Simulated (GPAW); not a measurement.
## Pb chain with one B atom in line: current against bias, fitted and tested on a withheld row

System: Pb chain with one B atom in line, 10 Pb and 1 B in the cell. Cell as run: a = 9.000, b = 9.000, c = 30.498 Å, angles 90.0, 90.0, 90.0°, 11 atoms. From the study “A Pb chain with one B atom in line: transmission at several levels”.

Method: GPAW LCAO, PAW setups; Landauer transmission from Green's functions with principal layers (ASE), zero bias; GPAW LCAO, PAW setups; Landauer transmission from Green's functions with principal layers (ASE), zero bias (GPAW 26.7.0). Settings shared by all rows: DZP basis, PBE, grid spacing 0.2 Å, smearing width 0.1 eV, energies (-3, 3, 0.075) eV, broadening 0.0001 eV, 1×1×3 SCF mesh, 13 k-points along the leads, period 8.7 Å, temperature 200 K. The geometry was built from estimated bond lengths and not relaxed, so the numbers describe this model structure. The run had no spin polarisation, so a magnetic state, which chains and small molecules with open shells often have, wasn't tested. Spin-orbit coupling is left out, which matters for the heavy atoms here. The currents use the zero-bias T(E) throughout, which holds only while the bias is small against the distance to the nearest feature.

Current through one cell, from the zero-bias transmission. not self-consistent under bias; the bias window is split evenly.

Computed values, one withheld:

```csv
bias (V),current (μA)
0.1,19.8
0.2,39.5
0.5,98.8
1,?
1.5,273.6
2,337.4
```

**Question.** Fit the rows given and predict the current at bias = 1 V.

**Law.** With a transmission fixed at zero bias and a window split evenly, the current is odd in the bias: the first term is the conductance and the next ones follow the change of the transmission across the window. In symbols, I = c1 V + c3 V³ + c5 V⁵, with current in μA.

**Fit.** Least squares on 5 rows gives c1 = 199.108, c3 = -7.1922 and c5 = -0.10254.

| bias (V) | computed | fit | computed − fit |
| --- | --- | --- | --- |
| 0.1 | 19.8 | 19.90 | -0.10 |
| 0.2 | 39.5 | 39.76 | -0.26 |
| 0.5 | 98.8 | 98.65 | 0.15 |
| 1.5 | 273.6 | 273.61 | -0.01 |
| 2 | 337.4 | 337.40 | 0.00 |

In this fit the linear term is a conductance of 2.57 G₀ (G₀ = 77.48 μS).

**Prediction.** At bias = 1 V the law predicts 191.81 μA. The computed value is 195.2 μA, 3.39 above the prediction (1.8 % of it). The row lies between fitted rows, so this is an interpolation. The miss is 24 times the rms residual of the fit, 0.14.

Measured cost: 40 s on 1 thread of Arm Neoverse V1, shared host (GPAW, transmission, PBE, LCAO, BPb10, 11 atoms, k-mesh 1×1×3, basis dzp, transverse mesh 1×1).

[Logs are printed without paths, hosts, clocks, repeated set-up lines and the standing remarks that a program may print on its own settings, such as how far it seeks lower states.]

[Hosts, paths, dates, database ids (printed as entryN), source tags and the programs' standing remarks are cut or masked in the printed files.]
